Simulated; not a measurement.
# Current across vacuum gaps: Rh(100) / 4.75 Å vacuum / Rh(100) and others

Wanted: the decay constant and apparent barrier from a series of gaps about Rh(100) / 4.75 Å vacuum / Rh(100).

Main program and level: unnamed code; plane-wave DFT, LDA, PAW files; density and current solved under bias between two reservoirs (Landauer), atoms on ideal sites; PAW set soft_1.

This is a report of a sequence of runs, with most program output left out.

## Step 1: Set-up

The cell holds 26 atoms: 26 Rh. Cell: a = 2.689 Å, b = 2.689 Å, c = 64.387 Å, α = 90.0°, β = 90.0°, γ = 90.0°. It derives from Rh. Regions: left lead, 13 atoms (13 Rh); right lead, 13 atoms (13 Rh). Vacuum lies along c.

## Step 2: The sweep at 4.75 Å

The density is solved on a 7×7 mesh with one point along the slab's normal, since vacuum closes the cell; the transmission takes a finer 16×16 mesh, because tunnelling weighs small parts of the zone. The current is taken at 300 K, and the energy step of 0.036 eV resolves that Fermi function; the density is filled with the wider smearing of 0.1 eV, which the coarser mesh needs. The outer part of each lead acts as a reservoir.

Contents of input.yaml:

```yaml
crystal:
  lattice:
    - [2.6891977995, 0.0, 0.0]
    - [0.0, 2.6891977995, 0.0]
    - [0.0, 0.0, 64.3872]
  atoms:
    - { symbol: Rh, position: [0.0, 0.0, 0.1087172606] }
    - { symbol: Rh, position: [0.5, 0.5, 0.1382503044] }
    - { symbol: Rh, position: [0.0, 0.0, 0.1677833482] }
    - { symbol: Rh, position: [0.5, 0.5, 0.1973163921] }
    - { symbol: Rh, position: [0.0, 0.0, 0.2268494359] }
    - { symbol: Rh, position: [0.5, 0.5, 0.2563824797] }
    - { symbol: Rh, position: [0.0, 0.0, 0.2859155236] }
    - { symbol: Rh, position: [0.5, 0.5, 0.3154485674] }
[... 14 atom lines left out ...]
    - { symbol: Rh, position: [0.5, 0.5, 0.8026836079] }
    - { symbol: Rh, position: [0.0, 0.0, 0.8322166518] }
    - { symbol: Rh, position: [0.5, 0.5, 0.8617496956] }
    - { symbol: Rh, position: [0.0, 0.0, 0.8912827394] }
kpoints:
  mp_grid: { grid: [7, 7, 1] }
hamiltonian:
  xc: lda
  pseudopotentials: { kind: paw, paw: { folder: soft_1 }, xc_functional: pbe }
scf:
  occupations: { method: fermi_dirac, width: 0.1 }
  max_iter: 80
output:
  current_voltage:
    leads: [[5, 7], [18, 20]]
    bias: [0.6]
    kmesh: [16, 16]
    de: 0.036
    electrode_ends: [12, 13]
  write_potential: true
  write_density: true
  volumetric_format: npy
  elf: true
```

Command:

```sh
dft run input.yaml --threads 4 --pin off --max-ram 15360MiB --backend cpu --events-out ev --progress --plain --runs-dir out
```

It took 9.5 min on 4 threads of Arm Neoverse V1, shared host; peak memory 4.1 GiB.

Numbers from this step:

```yaml
free_energy: -163240.8551 eV
energy_at_zero_smearing: -163240.3089 eV
fermi_energy: 15.69 eV
conductance_at_0_v: 1.98e14 S/m²
conductance_at_0_v_per_cell: 0.1844 G₀
current_at_0p6_v: 7.65e-6 A
voltage_drop_at_0p6_v: 0.5596 V
cell_area: 7.232 Å²
i_v_at_the_lowest_positive_bias_per_cell: 0.1645 G₀
```

Cell area 7.232 Å². Table of current through one cell, I by bias:

| bias (V) | current through one cell, I (μA) |
| --- | --- |
| 0.000 | 0 |
| 0.600 | 7.65 |

Curves for up to five of the biases; the window between the two Fermi levels is ±V/2. Table of transmission per spin, zone mean by energy, zero at the mean Fermi level; read off at these points:

| energy (eV) | 0 V | 0.6 V |
| --- | --- | --- |
| -0.576 | - | 0.149 |
| -0.540 | - | 0.166 |
| -0.504 | - | 0.158 |
| -0.468 | - | 0.156 |
| -0.432 | - | 0.169 |
| -0.360 | - | 0.194 |
| -0.324 | - | 0.204 |
| -0.288 | 0.207 | 0.144 |
| -0.252 | 0.250 | 0.157 |
| -0.216 | 0.224 | 0.172 |
| -0.180 | 0.215 | 0.177 |
| -0.144 | 0.212 | 0.198 |
| -0.108 | 0.219 | 0.181 |
| -0.072 | 0.212 | 0.182 |
| -0.036 | 0.207 | 0.169 |
| 0.000 | 0.173 | 0.172 |
| 0.036 | 0.173 | 0.171 |
| 0.072 | 0.182 | 0.165 |
| 0.108 | 0.187 | 0.166 |
| 0.144 | 0.214 | 0.163 |
| 0.180 | 0.189 | 0.166 |
| 0.216 | 0.189 | 0.138 |
| 0.252 | 0.180 | 0.137 |
| 0.288 | 0.164 | 0.138 |
| 0.324 | - | 0.138 |
| 0.360 | - | 0.141 |
| 0.432 | - | 0.134 |
| 0.468 | - | 0.125 |
| 0.504 | - | 0.125 |
| 0.540 | - | 0.123 |
| 0.576 | - | 0.127 |

Open channels of the leads at 0 V, zone mean against energy, zero at the Fermi level:

| energy (eV) | channels left | channels right |
| --- | --- | --- |
| -0.288 | 1.92 | 1.92 |
| -0.252 | 1.94 | 1.94 |
| -0.216 | 1.98 | 1.98 |
| -0.180 | 2.08 | 2.08 |
| -0.144 | 2.09 | 2.09 |
| -0.108 | 2.23 | 2.23 |
| -0.072 | 2.23 | 2.23 |
| -0.036 | 2.23 | 2.23 |
| 0.000 | 2.33 | 2.33 |
| 0.036 | 2.25 | 2.25 |
| 0.072 | 2.25 | 2.25 |
| 0.108 | 2.36 | 2.36 |
| 0.144 | 2.25 | 2.25 |
| 0.180 | 2.17 | 2.17 |
| 0.216 | 2.36 | 2.36 |
| 0.252 | 2.42 | 2.42 |
| 0.288 | 2.42 | 2.42 |

The Hartree potential energy less that at 0 V, planar mean, 0.6 V by z:

| z (Å) | Hartree potential energy less that at 0 V, planar mean, 0.6 V (eV) |
| --- | --- |
| 0.0 | 0.00616 |
| 2.5 | 0.144 |
| 5.0 | 0.275 |
| 7.5 | 0.302 |
| 10.0 | 0.301 |
| 12.5 | 0.300 |
| 15.0 | 0.296 |
| 17.5 | 0.288 |
| 20.0 | 0.283 |
| 22.5 | 0.279 |
| 25.0 | 0.270 |
| 27.5 | 0.261 |
| 30.0 | 0.270 |
| 32.5 | -0.0873 |
| 35.0 | -0.281 |
| 37.5 | -0.275 |
| 40.0 | -0.282 |
| 42.5 | -0.282 |
| 45.0 | -0.279 |
| 47.5 | -0.286 |
| 50.0 | -0.291 |
| 52.5 | -0.293 |
| 55.0 | -0.297 |
| 57.5 | -0.298 |
| 60.0 | -0.236 |
| 62.5 | -0.0985 |

ELF in the ca plane at fractional y = 0.000, with atoms of Rh within 0.2 Å of it. It is the smooth field of the valence electrons, not physical close to the nuclei.

Ten even steps from '0' (0.00) to '9' (0.75), each cell a mean:
```
96322224799842222358996322224799852110000000
64332233477533323336764332233577632100000000
33333333334333333333432333333344322110000000
33333333333333333333333333333333332110000000
33333333333333333333333333333233332110000000
53333333356433333334653333333456422100000000
85322223688742222257885322223688742100000000
97322224899852222369997322224899852110000000
```
Columns run along c (16.0 Å, from fractional 0.72 to 0.97 of the cell), rows up along a (2.7 Å). Atoms in or near the plane, at fractional coordinates: Rh at (0.77, 0.00), Rh at (0.83, 0.00), Rh at (0.89, 0.00).

Electrostatic potential energy in the ca plane at fractional y = 0.000, with atoms of Rh within 0.2 Å of it. With pseudopotentials it is smooth inside the atoms' cores, unlike the true potential.

Ten even steps from '0' (-58 eV) to '9' (21 eV), each cell a mean:
```
04899997300269999851004899997300279999999999
36899998532589999974236999998532589999999999
78999999877899999987678999999877899999999999
99999999999999999999999999999999999999999999
89999999988899999998889999999988999999999999
57999999744689999985457999999744689999999999
15899998410379999962015899998410379999999999
03799997200169999840003899997200169999999999
```
Columns run along c (16.0 Å, from fractional 0.72 to 0.97 of the cell; values clipped at the 3rd and 97th percentile), rows up along a (2.7 Å). Atoms in or near the plane, at fractional coordinates: Rh at (0.77, 0.00), Rh at (0.83, 0.00), Rh at (0.89, 0.00).

Valence density in the ca plane at fractional y = 0.000, with atoms of Rh within 0.2 Å of it. It is the smooth field of the valence electrons, not physical close to the nuclei.

Ten even steps from '0' (0 e/Å³) to '9' (13 e/Å³), each cell a mean:
```
62000000378400000015862000000377400000000000
20000000133100000002320000000133100000000000
00000000000000000000000000000000000000000000
00000000000000000000000000000000000000000000
00000000000000000000000000000000000000000000
10000000012000000001210000000011000000000000
41000000256300000013641000000255300000000000
73000000389510000016972000000489400000000000
```
Columns run along c (16.0 Å, from fractional 0.72 to 0.97 of the cell), rows up along a (2.7 Å). Atoms in or near the plane, at fractional coordinates: Rh at (0.77, 0.00), Rh at (0.83, 0.00), Rh at (0.89, 0.00).

I/V at 0.6 V is 0.1645 G0 per cell.

By hand: at 0.6 V the transmission averages 0.164 per spin between −V/2 and V/2, so I ≈ G0 T V = 7.748×10⁻⁵ S × 0.164 × 0.6 V = 7.6e-6 A, against 7.6e-6 A from the program's sum.

## Step 3: The sweep at 6.5 Å, gap 6.5 A, plane to plane

The gap changes to 6.5 Å.

The cell differs from the one that the last finished run ended in (c 64.387 → 66.137 Å).

Contents of input.yaml:

```yaml
crystal:
  lattice:
    - [2.6891977995, 0.0, 0.0]
    - [0.0, 2.6891977995, 0.0]
    - [0.0, 0.0, 66.1372]
  atoms:
    - { symbol: Rh, position: [0.0, 0.0, 0.1058405859] }
    - { symbol: Rh, position: [0.5, 0.5, 0.1345921811] }
    - { symbol: Rh, position: [0.0, 0.0, 0.1633437763] }
    - { symbol: Rh, position: [0.5, 0.5, 0.1920953714] }
    - { symbol: Rh, position: [0.0, 0.0, 0.2208469666] }
    - { symbol: Rh, position: [0.5, 0.5, 0.2495985618] }
    - { symbol: Rh, position: [0.0, 0.0, 0.2783501569] }
    - { symbol: Rh, position: [0.5, 0.5, 0.3071017521] }
[... 14 atom lines left out ...]
    - { symbol: Rh, position: [0.5, 0.5, 0.8079046286] }
    - { symbol: Rh, position: [0.0, 0.0, 0.8366562237] }
    - { symbol: Rh, position: [0.5, 0.5, 0.8654078189] }
    - { symbol: Rh, position: [0.0, 0.0, 0.8941594141] }
kpoints:
  mp_grid: { grid: [7, 7, 1] }
hamiltonian:
  xc: lda
  pseudopotentials: { kind: paw, paw: { folder: soft_1 }, xc_functional: pbe }
scf:
  occupations: { method: fermi_dirac, width: 0.1 }
  max_iter: 80
output:
  current_voltage:
    leads: [[5, 7], [18, 20]]
    bias: [0.6]
    kmesh: [16, 16]
    de: 0.036
    electrode_ends: [12, 13]
  write_potential: true
  write_density: true
  volumetric_format: npy
```

Run time: 9.1 min. Hardware: 4 threads; peak memory 3.7 GiB; 30 min of CPU time.

Numbers from this step:

* free energy: -163240.7808 eV
* energy at zero smearing: -163240.2344 eV
* Fermi energy: 15.14 eV
* conductance at 0 V: 6.69e12 S/m²
* conductance at 0 V per cell: 0.006247 G₀
* current at 0.6 V: 2.72e-7 A
* voltage drop at 0.6 V: 0.5978 V
* I/V at the lowest positive bias, per cell: 0.005850 G₀

Cell area 7.232 Å². Table of current through one cell, I by bias:

| bias (V) | current through one cell, I (nA) |
| --- | --- |
| 0.000 | 0 |
| 0.600 | 272 |

I/V at 0.6 V is 0.005850 G0 per cell, against 0.1645 at 4.75 Å.

## Step 4: Gap of 3.25 Å, plane to plane

The gap changes to 3.25 Å.

The cell differs from the one that the last finished run ended in (c 66.137 → 62.887 Å).

input.yaml, the sections that differ from step 3:

```yaml
crystal:
  lattice:
    - [2.6891977995, 0.0, 0.0]
    - [0.0, 2.6891977995, 0.0]
    - [0.0, 0.0, 62.8872]
  atoms:
    - { symbol: Rh, position: [0.0, 0.0, 0.1113104097] }
    - { symbol: Rh, position: [0.5, 0.5, 0.1415478826] }
    - { symbol: Rh, position: [0.0, 0.0, 0.1717853554] }
    - { symbol: Rh, position: [0.5, 0.5, 0.2020228282] }
    - { symbol: Rh, position: [0.0, 0.0, 0.232260301] }
    - { symbol: Rh, position: [0.5, 0.5, 0.2624977738] }
    - { symbol: Rh, position: [0.0, 0.0, 0.2927352466] }
    - { symbol: Rh, position: [0.5, 0.5, 0.3229727194] }
[... 14 atom lines left out ...]
    - { symbol: Rh, position: [0.5, 0.5, 0.7979771718] }
    - { symbol: Rh, position: [0.0, 0.0, 0.8282146446] }
    - { symbol: Rh, position: [0.5, 0.5, 0.8584521174] }
    - { symbol: Rh, position: [0.0, 0.0, 0.8886895903] }
# kpoints, hamiltonian, scf, output: as in step 3
```

It took 8.7 min on 4 threads; peak memory 3.7 GiB; 29 min of CPU time.

This step gave:

```yaml
free_energy: -163241.6165 eV
energy_at_zero_smearing: -163241.0675 eV
fermi_energy: 16.18 eV
conductance_at_0_v: 9.66e14 S/m²
conductance_at_0_v_per_cell: 0.9017 G₀
current_at_0p6_v: 3.17e-5 A
voltage_drop_at_0p6_v: 0.4077 V
i_v_at_the_lowest_positive_bias_per_cell: 0.6825 G₀
```

Cell area 7.232 Å². The current through one cell, I by bias:

| bias (V) | current through one cell, I (μA) |
| --- | --- |
| 0.000 | 0 |
| 0.600 | 31.7 |

I/V at 0.6 V is 0.6825 G0 per cell, against 0.005850 at 6.5 Å. The conductance at 0 V is 1.3 times that: the 0 V transmission averaged over ±0.3 eV is 0.85; the step from there to 0.68 is the change of the transmission under bias.

By hand for the two widest gaps: β = ln(0.164/0.00585) / (6.5 − 4.75) Å = 1.91 Å⁻¹, and ħ²β²/8m = 0.9525 eV Å² × β² = 3.46 eV.

## Step 5: Cost and result by level

Times are for 4 threads of Arm Neoverse V1, shared host. Results by setting:

| no. | gap (A, plane to plane) | I/V at the lowest positive bias, per cell (G₀) | current at 0.6 V (A) | time | memory (GiB) |
| --- | --- | --- | --- | --- | --- |
| 1 | 3.25 | 0.6825 | 3.17e-5 | 8.7 min | 3.7 |
| 2 | 4.75 | 0.1645 | 7.65e-6 | 9.5 min | 4.1 |
| 3 | 6.5 | 0.005850 | 2.72e-7 | 9.1 min | 3.7 |

The runs together. Transmission per spin at 0 V, zone mean against energy, zero at the Fermi level:

| energy (eV) | 3.25 | 4.75 | 6.5 |
| --- | --- | --- | --- |
| -0.288 | 0.656 | 0.207 | 0.00669 |
| -0.252 | 0.702 | 0.250 | 0.00715 |
| -0.216 | 0.768 | 0.224 | 0.00573 |
| -0.180 | 0.804 | 0.215 | 0.00577 |
| -0.144 | 0.789 | 0.212 | 0.00765 |
| -0.108 | 0.838 | 0.219 | 0.0116 |
| -0.072 | 0.843 | 0.212 | 0.00974 |
| -0.036 | 0.852 | 0.207 | 0.00554 |
| 0.000 | 0.920 | 0.173 | 0.00541 |
| 0.036 | 0.921 | 0.173 | 0.00609 |
| 0.072 | 0.916 | 0.182 | 0.00733 |
| 0.108 | 0.901 | 0.187 | 0.00622 |
| 0.144 | 0.882 | 0.214 | 0.00626 |
| 0.180 | 0.858 | 0.189 | 0.00581 |
| 0.216 | 0.927 | 0.189 | 0.00549 |
| 0.252 | 0.941 | 0.180 | 0.00520 |
| 0.288 | 0.950 | 0.164 | 0.00496 |

## Step 6: Summary of results

| Item | Value |
| --- | --- |
| I/V at 0.6 V, gap 3.25 Å | 0.6825 G0 per cell |
| I/V at 0.6 V, gap 4.75 Å | 0.1645 G0 per cell |
| I/V at 0.6 V, gap 6.5 Å | 0.005850 G0 per cell |
| decay constant β over all gaps | 1.48 Å⁻¹ |
| decay constant β between the two widest gaps | 1.91 Å⁻¹ |
| apparent barrier ħ²β²/8m from the widest gaps | 3.46 eV |

In words: Between the two widest gaps the current (at 0.6 V) falls by a factor of 6.7 per ångström (β = 1.9 Å⁻¹), an apparent barrier of 3.5 eV. The gaps are counted from plane to plane of nuclei. Over all gaps β is 1.5 Å⁻¹, lower, since the current saturates towards contact (0.68 G0 per cell at 3.25 Å). An apparent barrier under the work function is expected while the two surface potentials overlap. The conductance at 0 V is 1.3 times I/V at 3.25 Å. At 3.25 Å the 0 V transmission averaged over ±0.3 eV is 0.85; the step from there to 0.68 is the change of the transmission under bias. The decay is taken from the current. At 0.6 V the share of the bias that falls between the cuts in the two leads rises from 68 % at 3.25 Å to 99.6 % at 6.5 Å. On every other k-point the current at 4.75 Å differs by up to 2.9 % (at 0.6 V), a sign, though no proof, that the mesh serves.

[Logs are printed without paths, hosts, clocks, repeated set-up lines and the standing remarks that a program may print on its own settings, such as how far it seeks lower states.]

[Hosts, paths, dates, database ids (printed as entryN), source tags and the programs' standing remarks are cut or masked in the printed files.]
